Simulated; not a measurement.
# CCH3 on Al(100), bridge start, 2x2 cell: photoemission fingerprints, part 3 of 3

What would XPS and UPS show for CCH3 on Al(100), bridge start, 2x2 cell?

DFT, PBE, plane-wave PAW, default files, scalar-relativistic.

So far, work function, upper face (eV): step 2 (the clean face) 4.27; step 3 (relaxing the atoms) 3.79; step 4 (layer-resolved bands, DOS and potential) 3.79.

**5. Core holes (continued)**

The Al 2p lines of the listed atoms alone (other atoms of the cell aren't counted), as Gaussians 0.8 eV wide, no depth weighting. The intensity by Al 2p level; read off at these points:

Al 2p level (eV), intensity (%) and a bar:
```
     71.1          0 
     71.2          0 
     71.3          0 
     71.4          0 
     71.5          0 
     71.6          1 
     71.7          2 #
     71.8          4 #
     71.9          8 ##
     72.0         14 ####
     72.1         22 #######
     72.2         34 ##########
     72.3         48 ##############
     72.4         63 ###################
     72.5         77 #######################
     72.6         89 ###########################
     72.7         97 #############################
     72.8        100 ##############################
     72.9         97 #############################
     73.0         89 ###########################
     73.1         78 #######################
     73.2         64 ###################
     73.3         51 ###############
     73.4         38 ###########
     73.5         27 ########
     73.6         18 #####
     73.7         11 ###
     73.8          6 ##
     73.9          3 #
     74.0          2 #
     74.1          1 
     74.2          0 
     74.3          0 
     74.4          0 
     74.5          0 
     74.6          0
```

**6. Other settings: scf.mixing.preconditioner = "kerker"**

This step: DFT, PBE, plane-wave PAW, default files, scalar-relativistic; changed: scf.mixing.preconditioner = "kerker".

Some settings are changed to see whether the read-outs move.

input.yaml reads:

```yaml
crystal:
  lattice:
    - [5.713422792, 0.0, 0.0]
    - [0.0, 5.713422792, 0.0]
    - [0.0, 0.0, 26.41]
  atoms:
    - { symbol: H, position: [0.4313132735, 6.66458e-05, 0.7129956085] }
    - { symbol: H, position: [0.161244437, 0.1538010176, 0.7112858519] }
    - { symbol: H, position: [0.1613463524, 0.8461516256, 0.7112844604] }
    - { symbol: C, position: [0.2549847509, 9.8353e-06, 0.6962118095] }
    - { symbol: C, position: [0.2559396974, 9.327e-06, 0.6395145109] }
    - { symbol: Al, position: [-0.0047313154, 9.456e-07, 0.5916026428] }
    - { symbol: Al, position: [0.5126220683, -1.3963e-06, 0.5911760612] }
    - { symbol: Al, position: [-0.0025370977, 0.49999954, 0.5912907773] }
[... 13 atom lines left out ...]
    - { symbol: Al, position: [0.0, 0.0, 0.28398334] }
    - { symbol: Al, position: [0.5, 0.0, 0.28398334] }
    - { symbol: Al, position: [0.0, 0.5, 0.28398334] }
    - { symbol: Al, position: [0.5, 0.5, 0.28398334] }
kpoints:
  mp_grid: { grid: [8, 8, 1] }
scf:
  occupations: { method: fermi_dirac, width: 0.05 }
  n_extra_bands: 25
  mixing: { preconditioner: kerker }
hamiltonian:
  xc: pbe
  pseudopotentials: { kind: paw }
output:
  forces: true
  write_potential: true
  volumetric_format: []
  dos:
    projected:
      site_lists:
        adsorbate: [0, 1, 2, 3, 4]
        layer_1: [5, 6, 7, 8]
        layer_2: [9, 10, 11, 12]
        layer_3: [13, 14, 15, 16]
        other_layers: [17, 18, 19, 20, 21, 22, 23, 24]
    de: 0.05
    e_range: [-30, 12]
    method: { smearing: { sigma: 0.15, scheme: gaussian } }
efield:
  axis: 3
  dipole_correction: true
```

The run is started by

```console
> dft run input.yaml --threads 4 --pin off --max-ram 12288MiB --backend cpu --events-out ev --progress --plain --runs-dir out
```

It took 2.7 min on 4 threads of Arm Neoverse V1, shared host; peak memory 2.3 GiB; 11 min of CPU time.

Numbers from this step:

- share of occupied states in no projected shell: 0.0142 of the occupied states in the window
- DOS at the Fermi level: 7.855 states/eV/cell

This run's widths, added to any smearing of the DOS itself: Gaussian 0.15 eV, Lorentzian 0.1 eV. Intensity against binding energy, zero at the Fermi level; values in % of the maximum within 13 eV:

```tsv
binding energy (eV)	21.2 eV	100 eV	1486.7 eV	5950 eV
-1	0.213	0.513	1.21	1.15
0	7.06	16.5	38.1	36.3
1	14.6	36.1	87.0	83.0
2	12.7	32.4	77.6	73.6
3	12.9	35.3	97.5	96.1
4	10.9	31.9	97.0	97.1
5	15.0	31.0	77.6	77.0
6	76.0	77.4	67.0	63.8
7	8.00	19.1	51.8	51.4
8	4.57	18.5	61.5	61.6
9	3.42	15.0	47.5	47.5
10	18.1	57.9	75.7	61.0
11	0.657	2.55	8.28	8.65
12	-	0.483	0.812	0.719
13	-	0.632	0.756	0.562
14	-	10.3	9.20	5.28
15	-	2.92	2.67	1.57
16	-	0.405	0.430	0.293
```

Spectra as before, but with a recipe of its own (widths, and in some runs the light), which changes peak heights and what is resolved: Gaussian 0.15 eV, Lorentzian 0.1 eV plus 0 times the binding energy, unpolarised light, analyser at 54.7°, emission 0° from the normal, Fermi edge at 300 K; some photon energies differ too.

The two runs compared:

```tsv
quantity	this run	base run	difference
work function, lower face (eV)	4.2847	4.2848	-1.0e-4
DOS at the Fermi level (states/eV/cell)	7.8553	7.8555	-2.0e-4
```

The work function move by 0.00 eV at most against the base run, and the converged energy is the same to the last digits.

**7. Summary of results**

```
work function                                                   : 3.79 eV (other face 4.28 eV)
change from the clean face                                      : -0.49 eV
C core shifts among the listed atoms, from the last listed one  : +0.00 to +2.76 eV
Al core shifts among the listed atoms, from the last listed one : -0.30 to +0.00 eV
```

What this shows: The Fermi level of CCH3 on Al(100), bridge start, 2x2 cell lies 3.79 eV (other face 4.28 eV) below the vacuum, a change of -0.49 eV from the clean face. Only the strongest levels a point were stored, too few to count surface states. After relaxation C5 stands 1.27 Å above the top layer, bonded to 2 Al atoms at 1.94 Å. The bare lower face differs from the lower face of the clean 1×1 slab by 0.00 eV, a measure of the error from mesh and slab. Core shifts: C +0.00 to +2.76 eV; Al -0.30 to +0.00 eV. Among the sites run, the most bound C 1s level is that of C4 (adsorbate), bonded to 3 H and 1 C; the least bound, 2.76 eV shallower, that of C5 (adsorbate), bonded to 2 Al and 1 C. That is the order that electronegative neighbours give as a rule, though screening of the hole enters too. Among the sites run, the most bound Al 2p level is that of Al14 (layer 3), bonded to 12 Al; the least bound, 0.30 eV shallower, that of Al7 (layer 1), bonded to 8 Al and 1 C. At 21.2 eV the valence spectrum has its highest listed peak within 10.8 eV at 6.2 eV (C 2p). At 1486.7 eV the valence spectrum has its highest listed peaks within 13 eV at 0.8 eV (Al 3s), 3.0 eV (Al 3s), 3.9 eV (Al 3s), 5.0 eV (Al 3s) and 6.1 eV (Al 3s). The shell named is the one with most of the intensity, cross sections included, not always the one with most states there. In the main run, from 1486.7 eV towards hard X-rays the Al 3s share grows by 21 points, as its cross section falls more slowly with photon energy than those of the shells it gains on. The slab's own atoms span 8.1 Å, so bulk bands appear as a few quantum-well levels, and states of the two faces can mix.

[Logs are printed without paths, hosts, clocks, repeated set-up lines and the standing remarks that a program may print on its own settings, such as how far it seeks lower states.]

[Hosts, paths, dates, database ids (printed as entryN), source tags and the programs' standing remarks are cut or masked in the printed files.]

[Maps of the electrostatic potential energy from the program leave out the sawtooth potential of an applied field or a dipole correction, so their vacuum need not be flat; work functions include it.]
